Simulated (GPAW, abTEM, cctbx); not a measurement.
## lonsdaleite Ge: the scripts behind a bonding study

Short scripts, each with its output. The start was typed in with rough parameters and relaxed.

## Step 1: Relax the structure

```text
cell
1.0
     4.050000000    0.000000000    0.000000000
    -2.025000000    3.507402885    0.000000000
     0.000000000    0.000000000    6.680000000
Ge
4
Direct
0.333333333 0.666666667 0.062500000
0.666666667 0.333333333 0.562500000
0.666666667 0.333333333 0.937500000
0.333333333 0.666666667 0.437500000
```

```python
from ase.constraints import FixSymmetry
from ase.filters import FrechetCellFilter
from ase.io import read, write
from ase.optimize import BFGS
from ase.parallel import parprint
from gpaw import GPAW, PW, FermiDirac

atoms = read("start.vasp")
atoms.set_constraint(FixSymmetry(atoms))
atoms.calc = GPAW(mode=PW(570), xc="PBE", kpts={"size": (5, 5, 3), "gamma": True},
                 occupations=FermiDirac(0.05), maxiter=120, symmetry={"tolerance": 1e-5}, txt="relax.txt")
BFGS(FrechetCellFilter(atoms), maxstep=0.15).run(fmax=0.03, steps=60)
parprint("cell  %.4f %.4f %.4f  %.2f %.2f %.2f" % tuple(atoms.cell.cellpar()))
parprint("volume %.3f A^3, largest force %.3f eV/A, largest stress %.2f GPa" % (atoms.get_volume(), abs(atoms.get_forces()).max(), 160.218 * abs(atoms.get_stress()).max()))
atoms.set_constraint()
write("relaxed.vasp", atoms, direct=True)
```

```console
$ OMP_NUM_THREADS=1 mpirun -n 8 gpaw python run.py > gpaw.log
```

```text
      Step        Energy          fmax
BFGS:    0      -17.898508        0.183466
BFGS:    1      -17.899633        0.160846
BFGS:    2      -17.902693        0.064103
BFGS:    3      -17.903057        0.061947
BFGS:    4      -17.903751        0.023554
cell  4.0773 4.0773 6.6921  90.00 90.00 120.00
volume 96.348 A^3, largest force 0.024 eV/A, largest stress 0.13 GPa
```

Time: 9.1 s on 8 cores of Arm Neoverse V2 (shared host), peak memory 1.4 GiB.

## Step 2: Build the all-electron density and subtract free atoms

```text
cell
1.0
     4.077317120    0.000000000    0.000000000
    -2.038658560    3.531060200    0.000000000
     0.000000000    0.000000000    6.692076010
Ge
4
Direct
0.333333330 0.666666670 0.062755690
0.666666670 0.333333330 0.562755690
0.666666670 0.333333330 0.937244310
0.333333330 0.666666670 0.437244310
```

```python
import numpy as np
from ase.io import read
from ase.units import Bohr
from gpaw import GPAW, PW, FermiDirac
from gpaw.calculator import GPAW as OldGPAW
from gpaw.mpi import serial_comm, world
from scipy.special import erfc
from scipy.spatial import cKDTree

atoms = read("cell.vasp")
atoms.calc = GPAW(mode=PW(450), xc="PBE", kpts={"size": (5, 5, 3), "gamma": True},
                 occupations=FermiDirac(0.05), maxiter=120, symmetry={"tolerance": 1e-5}, txt="scf.txt")
atoms.get_potential_energy()
rho = atoms.calc.get_all_electron_density(gridrefinement=2)
moments = atoms.get_magnetic_moments() if atoms.calc.get_number_of_spins() == 2 else np.zeros(len(atoms))
total = atoms.get_magnetic_moment() if moments.any() else 0.0
if world.rank == 0:
    free = OldGPAW(mode=PW(450), xc="PBE", txt=None, communicator=serial_comm)
    neutral = atoms.copy()
    neutral.set_initial_magnetic_moments(None)
    free.initialize(neutral)
    free.set_positions(neutral)
    drho = rho - free.get_all_electron_density(gridrefinement=2)
    # GPAW starts from confined atoms: exchange their smooth part for that of the datasets' free atoms
    h = np.stack(np.meshgrid(*[np.fft.fftfreq(n, 1 / n) for n in drho.shape], indexing="ij"), -1)
    gabs = np.linalg.norm(h @ atoms.cell.reciprocal(), axis=-1)
    tails = np.fft.fftn(free.get_pseudo_density(gridrefinement=2))
    g, form, v0 = np.linspace(0, gabs.max(), 1500), {}, 0
    for e in set(atoms.symbols):
        idx = atoms.symbols.search(e)
        d = free.setups[idx[0]].data
        r, w = d.rgd.r_g * Bohr, d.rgd.r_g**2 * d.rgd.dr_g
        j0 = np.sinc(2 * g[:, None] * r)
        smooth = sum(f * p**2 for f, p in zip(d.f_j, d.phit_jg)) + np.sqrt(4 * np.pi) * d.nct_g
        full = sum(f * p**2 for f, p in zip(d.f_j, d.phi_jg)) + np.sqrt(4 * np.pi) * d.nc_g
        phase = sum(np.exp(-2j * np.pi * h @ s) for s in atoms.get_scaled_positions()[idx])
        tails -= np.interp(gabs, g, j0 @ (smooth * w)) * phase * drho.size / atoms.get_volume()
        form[e] = j0 @ (full * w)
        v0 += 2 * np.pi / 3 * 14.3996 * (full * w * r**2).sum() * len(idx)  # V A^3
    tails *= 0.5 * erfc((gabs - 1.8) / 0.25)  # the tails differ at long wavelengths alone
    drho += np.fft.ifftn(tails).real  # crystal minus superposed spherical free atoms
    np.save("drho.npy", drho)
    dv = atoms.get_volume() / drho.size
    print("grid", drho.shape, " electrons %.3f" % (rho.sum() * dv), " moved by bonding %.3f e" % (abs(drho).sum() * dv / 2))
    pts = np.indices(drho.shape).reshape(3, -1).T / drho.shape @ atoms.cell
    shifts = (np.indices((3, 3, 3)).reshape(3, -1).T - 1) @ atoms.cell
    images = (atoms.positions[None] + shifts[:, None]).reshape(-1, 3)
    dist, idx = cKDTree(images).query(pts, k=4)
    out = drho.ravel()[dist[:, 0] > 0.5]
    print("deformation density beyond 0.5 A of the nuclei: max %.3f, min %.3f e/A^3" % (out.max(), out.min()))
    tie = dist < dist[:, :1] + 1e-4
    q = -np.bincount((idx % len(atoms))[tie], (drho.ravel()[:, None] / tie.sum(1, keepdims=True) * tie)[tie], len(atoms)) * dv
    print("atom        x       y       z   Voronoi charge  moment")
    for a, s, c, m in zip(atoms, atoms.get_scaled_positions(), q, moments):
        print("%-2s%-3d %7.4f %7.4f %7.4f %10.3f %10.2f" % (a.symbol, a.index + 1, *s, c, m))
    np.savez("free.npz", g=g, **form)
    print("mean inner potential of superposed free atoms %.3f V" % (v0 / atoms.get_volume()))
    print("total magnetic moment %.3f muB" % total)
```

```console
$ OMP_NUM_THREADS=1 mpirun -n 8 gpaw python run.py > gpaw.log
```

```text
grid (40, 40, 70)  electrons 128.000  moved by bonding 0.956 e
deformation density beyond 0.5 A of the nuclei: max 0.137, min -0.049 e/A^3
atom        x       y       z   Voronoi charge  moment
Ge1    0.3333  0.6667  0.0628      0.000       0.00
Ge2    0.6667  0.3333  0.5628      0.000       0.00
Ge3    0.6667  0.3333  0.9372      0.000       0.00
Ge4    0.3333  0.6667  0.4372      0.000       0.00
mean inner potential of superposed free atoms 14.613 V
total magnetic moment 0.000 muB
```

Time: 3.6 s.

## Step 3: Fourier-transform the difference

```python
from cctbx import adptbx, crystal, miller, xray
from cctbx.eltbx import tiny_pse
import numpy as np

cs = crystal.symmetry(unit_cell=(4.0773, 4.0773, 6.6921, 90, 90, 120), space_group_symbol='Hall: -P 6c 2c')  # P6_3/mmc
atoms = [  # label, site, U (iso, or U11 U22 U33 U12 U13 U23 in A^2), occupancy
    ("Ge1", (1/3, 2/3, 0.06276), 0.0000, 1),
]
xs = xray.structure(crystal_symmetry=cs)
for label, site, u, occ in atoms:
    u = adptbx.u_cif_as_u_star(cs.unit_cell(), u) if isinstance(u, tuple) else u
    xs.add_scatterer(xray.scatterer(label, site=site, u=u, occupancy=occ))
xs.scattering_type_registry(table="wk1995")
drho = np.load("drho.npy")
T = np.array([[1, 0, 0], [0, 1, 0], [0, 0, 1]])  # conventional axes in terms of the primitive ones
dF = np.fft.ifftn(drho) * 96.34751  # electrons a conventional cell, indexed by primitive hkl
ms = miller.build_set(cs, anomalous_flag=False, d_min=0.9).sort("resolution")
iam = ms.structure_factors_from_scatterers(xs, algorithm="direct").f_calc()
p1 = xs.expand_to_p1()
z = np.array([tiny_pse.table(sc.scattering_type).atomic_number() for sc in p1.scatterers()])
x = np.array(p1.sites_frac())
free = np.load("free.npz")
print("static structure factors of the conventional cell: F in electrons, V (Mott-Bethe) in volts")
print("   h  k  l      d  |F| table  |F| free   |F| DFT   change   |V| free  |V| DFT  change %")
for h, d, table in list(zip(ms.indices(), ms.d_spacings().data(), iam.data()))[:16]:
    df = dF[tuple(np.rint(np.linalg.solve(T, h)).astype(int))]
    phase = np.exp(2j * np.pi * x @ h)
    f = sum(np.interp(1 / d, free["g"], free[sc.scattering_type]) * p for sc, p in zip(p1.scatterers(), phase))
    fz = (z * phase).sum()
    c = 14.3996 * d * d / (np.pi * cs.unit_cell().volume())
    v0, v1 = abs(fz - f) * c, abs(fz - f - df) * c
    print("%4d%3d%3d %7.4f %9.3f %9.3f %9.3f %8.3f %9.3f %8.3f %8s" % (h + (d, abs(table), abs(f), abs(f + df), abs(f + df) - abs(f), v0, v1, "%.1f" % (100 * (v1 / v0 - 1)) if v0 > 0.02 else "-")))
```

```console
$ python run.py
```

```text
static structure factors of the conventional cell: F in electrons, V (Mott-Bethe) in volts
   h  k  l      d  |F| table  |F| free   |F| DFT   change   |V| free  |V| DFT  change %
   1  0  0  3.5310    55.669    55.720    56.012    0.292     4.912    4.738     -3.5
   0  0  2  3.3460    77.569    77.644    78.008    0.364     6.695    6.501     -2.9
   1  0  1  3.1230    36.047    36.082    36.216    0.134     3.019    2.957     -2.1
   1  0  2  2.4288    35.725    35.717    35.715   -0.003     2.635    2.636      0.0
   1  1  0  2.0386    95.858    95.664    95.430   -0.234     6.393    6.440      0.7
   1  0  3  1.8859    74.707    74.499    74.253   -0.246     4.758    4.800      0.9
   2  0  0  1.7655    45.397    45.247    44.825   -0.422     2.781    2.843      2.3
   1  1  2  1.7410    63.623    63.407    63.095   -0.312     3.865    3.910      1.2
   2  0  1  1.7071    29.788    29.683    29.811    0.128     1.789    1.771     -1.0
   0  0  4  1.6730     0.580     0.578     0.072   -0.506     0.034    0.102    195.7
   2  0  2  1.5615    30.308    30.194    29.902   -0.291     1.730    1.764      2.0
   1  0  4  1.5119     0.277     0.276     0.163   -0.112     0.016    0.028        -
   2  0  3  1.3844    64.821    64.590    64.628    0.038     3.467    3.464     -0.1
   2  1  0  1.3346    39.599    39.463    39.563    0.100     2.079    2.071     -0.4
   2  1  1  1.3088    26.052    25.964    26.022    0.058     1.355    1.350     -0.3
   1  1  4  1.2933     0.508     0.506     0.508    0.002     0.026    0.026     -0.6
```

Time: 0.24 s on 1 core of Arm Neoverse V2 (shared host), peak memory 0.08 GiB.

## Step 4: Propagate a plane wave with and without the bonding term

```python
import abtem
import numpy as np
from ase.build import make_supercell
from ase.io import read

abtem.config.set({"dask.lazy": False, "fft": "fftw", "diagnostics.progress_bar": False})
M = [[0, -1, 0], [2, 1, 0], [0, 0, 1]]  # rows: x, y and beam direction in the primitive cell's axes
unit = make_supercell(read("cell.vasp"), M)
unit.set_cell(list(unit.cell.lengths()) + [90, 90, 90], scale_atoms=True)
unit.positions[:, 2] += 0.0000  # keeps atomic planes off the slice boundaries
unit.wrap()
slab = unit * (2, 2, 88)
print(slab.get_chemical_formula(), "| box %.2f x %.2f x %.2f A" % tuple(slab.cell.lengths()))

# change of the potential by bonding, from the DFT deformation density (Poisson's equation term by term)
drho = np.load("drho.npy")
prim = read("cell.vasp")
h = np.stack(np.meshgrid(*[np.fft.fftfreq(n, 1 / n) for n in drho.shape], indexing="ij"), -1).reshape(-1, 3).astype(int)
g2 = ((h @ prim.cell.reciprocal()) ** 2).sum(1)
keep = (g2 > 0) & (g2 < 2.5**2)
shape = (117, 202, 42)
vg = np.zeros(shape, complex)
hm = h[keep] @ np.array(M).T
move = np.exp(-2j * np.pi * hm[:, 2] * (0.0000 / unit.cell[2, 2] - 0.5 / shape[2]))  # the same shift, sampled at mid-points
vg[tuple(hm.T % np.array(shape)[:, None])] = -14.3996 / np.pi * (np.fft.fftn(drho).ravel() / drho.size)[keep] / g2[keep] * move
dV = np.fft.ifftn(vg).real * vg.size
dV = dV.reshape(117, 202, 6, 7).mean(3) * unit.cell[2, 2] / 6  # V A, projected in each slice
dV = np.tile(dV.transpose(2, 0, 1), (88, 2, 2))


def build(atoms):
    p = abtem.Potential(atoms, gpts=(234, 404), slice_thickness=[slab.cell[2, 2] / 528] * 528,
                        parametrization="lobato", projection="infinite", exit_planes=48).build()
    p.array[:] += BONDING * dV
    return p


sigmas = {'Ge': 0.075}  # r.m.s. displacement along each axis, A
u = np.array([sigmas[s] for s in slab.symbols])[:, None]
rng = np.random.default_rng(212)


def potentials():
    for _ in range(3):  # frozen phonons, one configuration at a time
        atoms = slab.copy()
        atoms.positions += u * rng.standard_normal((len(atoms), 3))
        atoms.wrap()
        yield build(atoms)


for label, BONDING in (("IAM", 0.0), ("DFT", 1.0)):
    print("=====", label)
    rng = np.random.default_rng(212)  # the same displacements for both
    potential = build(slab)
    print("grid", potential.gpts, "slices", potential.num_slices)
    thickness = potential.exit_thicknesses
    wave = abtem.PlaneWave(energy=200000)
    dp = np.mean([wave.multislice(p).diffraction_patterns(max_angle="valid").array for p in potentials()], axis=0)
    hkl = [(0, 0, 0), (1, 0, 0), (1, 1, 0), (2, 0, 0), (2, 1, 0), (3, 0, 0), (2, 2, 0)]
    nx, ny = dp.shape[-2:]
    print("intensity of each beam, fraction of the incident wave")
    print("  t (A)" + "".join("%9s" % " ".join(map(str, h)) for h in hkl) + "  diffuse    total")
    grid = np.zeros((nx, ny), bool)
    grid[nx // 2 % 2::2, ny // 2 % 2::2] = True
    for t, a in list(zip(thickness, dp))[1:]:
        idx = [np.rint(np.array(M) @ np.linalg.solve([[1, 0, 0], [0, 1, 0], [0, 0, 1]], h)).astype(int) for h in hkl]
        print("%7.1f" % t + "".join("%9.5f" % a[nx // 2 + i[0] * 2, ny // 2 + i[1] * 2] for i in idx) + "%9.4f%9.4f" % (a[~grid].sum(), a.sum()))
```

```console
$ python run.py
```

```text
Ge2816 | box 8.15 x 14.12 x 588.90 A
===== IAM
grid (234, 404) slices 528
intensity of each beam, fraction of the incident wave
  t (A)    0 0 0    1 0 0    1 1 0    2 0 0    2 1 0    3 0 0    2 2 0  diffuse    total
   53.5  0.58856  0.01031  0.02417  0.00417  0.00359  0.00637  0.00303   0.0518   0.9973
  107.1  0.82790  0.00161  0.00444  0.00077  0.00019  0.00044  0.00025   0.0932   0.9948
  160.6  0.61334  0.00615  0.01859  0.00317  0.00172  0.00369  0.00186   0.1097   0.9936
  214.1  0.71071  0.00269  0.00648  0.00193  0.00128  0.00238  0.00105   0.1376   0.9917
  267.7  0.59134  0.00312  0.01513  0.00349  0.00235  0.00360  0.00184   0.1500   0.9905
  321.2  0.62491  0.00223  0.01224  0.00235  0.00054  0.00173  0.00061   0.1720   0.9887
  374.8  0.56692  0.00157  0.01482  0.00252  0.00177  0.00283  0.00194   0.1835   0.9875
  428.3  0.57676  0.00201  0.00946  0.00206  0.00230  0.00358  0.00142   0.2049   0.9857
  481.8  0.55618  0.00103  0.01108  0.00202  0.00140  0.00185  0.00124   0.2174   0.9843
  535.4  0.56078  0.00185  0.00977  0.00190  0.00069  0.00166  0.00066   0.2302   0.9829
  588.9  0.55379  0.00144  0.00809  0.00174  0.00136  0.00216  0.00115   0.2409   0.9816
===== DFT
grid (234, 404) slices 528
intensity of each beam, fraction of the incident wave
  t (A)    0 0 0    1 0 0    1 1 0    2 0 0    2 1 0    3 0 0    2 2 0  diffuse    total
   53.5  0.59075  0.01019  0.02390  0.00406  0.00362  0.00642  0.00305   0.0518   0.9973
  107.1  0.83436  0.00116  0.00407  0.00059  0.00021  0.00042  0.00025   0.0931   0.9948
  160.6  0.62632  0.00590  0.01774  0.00273  0.00165  0.00361  0.00181   0.1095   0.9937
  214.1  0.73003  0.00160  0.00584  0.00154  0.00121  0.00213  0.00095   0.1363   0.9918
  267.7  0.61710  0.00257  0.01368  0.00288  0.00225  0.00336  0.00171   0.1477   0.9907
  321.2  0.65402  0.00090  0.01089  0.00181  0.00050  0.00161  0.00057   0.1687   0.9889
  374.8  0.59718  0.00075  0.01340  0.00192  0.00169  0.00257  0.00181   0.1791   0.9878
  428.3  0.60447  0.00048  0.00891  0.00160  0.00218  0.00335  0.00133   0.1993   0.9861
  481.8  0.58044  0.00014  0.01053  0.00166  0.00133  0.00172  0.00119   0.2110   0.9848
  535.4  0.57882  0.00073  0.00949  0.00171  0.00071  0.00174  0.00069   0.2236   0.9834
  588.9  0.56665  0.00079  0.00812  0.00166  0.00140  0.00222  0.00119   0.2345   0.9821
```

Time: 51 s.

## Step 5: Rock the beam across one reflection

```python
import abtem
import numpy as np
from ase.build import make_supercell
from ase.io import read

abtem.config.set({"dask.lazy": False, "fft": "fftw", "diagnostics.progress_bar": False})
M = [[0, -1, 0], [2, 1, 0], [0, 0, 1]]  # rows: x, y and beam direction in the primitive cell's axes
unit = make_supercell(read("cell.vasp"), M)
unit.set_cell(list(unit.cell.lengths()) + [90, 90, 90], scale_atoms=True)
unit.positions[:, 2] += 0.0000  # keeps atomic planes off the slice boundaries
unit.wrap()
slab = unit * (1, 1, 104)
print(slab.get_chemical_formula(), "| box %.2f x %.2f x %.2f A" % tuple(slab.cell.lengths()))

# change of the potential by bonding, from the DFT deformation density (Poisson's equation term by term)
drho = np.load("drho.npy")
prim = read("cell.vasp")
h = np.stack(np.meshgrid(*[np.fft.fftfreq(n, 1 / n) for n in drho.shape], indexing="ij"), -1).reshape(-1, 3).astype(int)
g2 = ((h @ prim.cell.reciprocal()) ** 2).sum(1)
keep = (g2 > 0) & (g2 < 2.5**2)
shape = (91, 157, 42)
vg = np.zeros(shape, complex)
hm = h[keep] @ np.array(M).T
move = np.exp(-2j * np.pi * hm[:, 2] * (0.0000 / unit.cell[2, 2] - 0.5 / shape[2]))  # the same shift, sampled at mid-points
vg[tuple(hm.T % np.array(shape)[:, None])] = -14.3996 / np.pi * (np.fft.fftn(drho).ravel() / drho.size)[keep] / g2[keep] * move
dV = np.fft.ifftn(vg).real * vg.size
dV = dV.reshape(91, 157, 6, 7).mean(3) * unit.cell[2, 2] / 6  # V A, projected in each slice
dV = np.tile(dV.transpose(2, 0, 1), (104, 1, 1))


def build(atoms):
    p = abtem.Potential(atoms, gpts=(91, 157), slice_thickness=[slab.cell[2, 2] / 624] * 624,
                        parametrization="lobato", projection="infinite", exit_planes=156).build()
    p.array[:] += BONDING * dV
    return p


def potentials():
    yield build(slab)  # atoms at rest


for label, BONDING in (("IAM", 0.0), ("DFT", 1.0)):
    print("=====", label)
    potential = build(slab)
    print("grid", potential.gpts, "slices", potential.num_slices)
    thickness = potential.exit_thicknesses
    h = np.array(M) @ np.linalg.solve(np.array([[1, 0, 0], [0, 1, 0], [0, 0, 1]]), [1, 0, 0])
    ix, iy = round(h[0]) * 1, round(h[1]) * 1
    gxy = h[:2] / unit.cell.lengths()[:2]
    along = gxy / np.hypot(*gxy)
    across = np.array([-along[1], along[0]])
    bragg = 500 * abtem.PlaneWave(energy=200000).wavelength * np.hypot(*gxy)
    print("Bragg angle %.3f mrad; beam tilted 46 mrad off the zone axis across the row" % bragg)
    print("dark-field intensity of 1 0 0 against tilt along the row, in Bragg angles")
    print("  t (A)" + "".join("%8.2f" % s for s in [0.2, 0.4, 0.6, 0.8, 1.0, 1.2, 1.4, 1.6, 1.8, 2.0, 2.2, 2.4, 2.6]))
    rows = []
    row = [(n * ix, n * iy) for n in range(-8, 9)]
    for s in [0.2, 0.4, 0.6, 0.8, 1.0, 1.2, 1.4, 1.6, 1.8, 2.0, 2.2, 2.4, 2.6]:
        tilt = -s * bragg * along + 46 * across
        dp = abtem.PlaneWave(energy=200000, tilt=tuple(tilt)).multislice(potential).diffraction_patterns(max_angle="valid").array
        rows.append(dp[:, dp.shape[1] // 2 + ix, dp.shape[2] // 2 + iy])
        if s == 1.0:
            cx, cy = dp.shape[1] // 2, dp.shape[2] // 2
            share = sum(dp[:, cx + i, cy + j] for i, j in row if abs(i) < cx and abs(j) < cy) / dp.sum(axis=(1, 2))
            total = dp.sum(axis=(1, 2))
    for t, a in list(zip(thickness, np.array(rows).T))[1:]:
        print("%7.1f" % t + "".join("%8.4f" % v for v in a))
    print("at the Bragg tilt, share in the row:", share[1:].round(3).tolist(), "total:", total[1:].round(3).tolist())
```

```console
$ python run.py
```

```text
Ge832 | box 4.08 x 7.06 x 695.98 A
===== IAM
grid (91, 157) slices 624
Bragg angle 3.551 mrad; beam tilted 46 mrad off the zone axis across the row
dark-field intensity of 1 0 0 against tilt along the row, in Bragg angles
  t (A)    0.20    0.40    0.60    0.80    1.00    1.20    1.40    1.60    1.80    2.00    2.20    2.40    2.60
  174.0  0.1868  0.1986  0.2087  0.2151  0.2165  0.2124  0.2031  0.1899  0.1753  0.1603  0.1457  0.1320  0.1193
  348.0  0.1859  0.2141  0.2317  0.2703  0.2961  0.2613  0.2182  0.1998  0.1739  0.1173  0.0774  0.0961  0.1401
  522.0  0.0045  0.0818  0.3493  0.5656  0.6540  0.5568  0.3304  0.0723  0.0019  0.0237  0.0496  0.1144  0.1423
  696.0  0.1250  0.1464  0.4275  0.4898  0.3487  0.4877  0.4114  0.1502  0.1115  0.1792  0.2172  0.1766  0.0363
at the Bragg tilt, share in the row: [0.7900000214576721, 0.7329999804496765, 0.7129999995231628, 0.6029999852180481] total: [0.9980000257492065, 0.9940000176429749, 0.9909999966621399, 0.9869999885559082]
===== DFT
grid (91, 157) slices 624
Bragg angle 3.551 mrad; beam tilted 46 mrad off the zone axis across the row
dark-field intensity of 1 0 0 against tilt along the row, in Bragg angles
  t (A)    0.20    0.40    0.60    0.80    1.00    1.20    1.40    1.60    1.80    2.00    2.20    2.40    2.60
  174.0  0.1775  0.1890  0.1989  0.2052  0.2066  0.2026  0.1935  0.1806  0.1662  0.1516  0.1373  0.1240  0.1116
  348.0  0.1897  0.2165  0.2307  0.2655  0.2899  0.2569  0.2174  0.2022  0.1774  0.1199  0.0780  0.0948  0.1377
  522.0  0.0022  0.0849  0.3464  0.5586  0.6441  0.5495  0.3271  0.0753  0.0003  0.0174  0.0427  0.1085  0.1374
  696.0  0.1099  0.1538  0.4398  0.5228  0.3809  0.5204  0.4225  0.1570  0.0975  0.1702  0.2120  0.1741  0.0342
at the Bragg tilt, share in the row: [0.7910000085830688, 0.7350000143051147, 0.7139999866485596, 0.6060000061988831] total: [0.9980000257492065, 0.9940000176429749, 0.9909999966621399, 0.9869999885559082]
```

Time: 42 s.

[Outputs are excerpts: Python notices, other lines and further rows are left out; steps that failed or that the build refused (PBEsol, TPSS) are not shown.]

[Logs are printed without paths, hosts, clocks, repeated set-up lines and the standing remarks that a program may print on its own settings, such as how far it seeks lower states.]
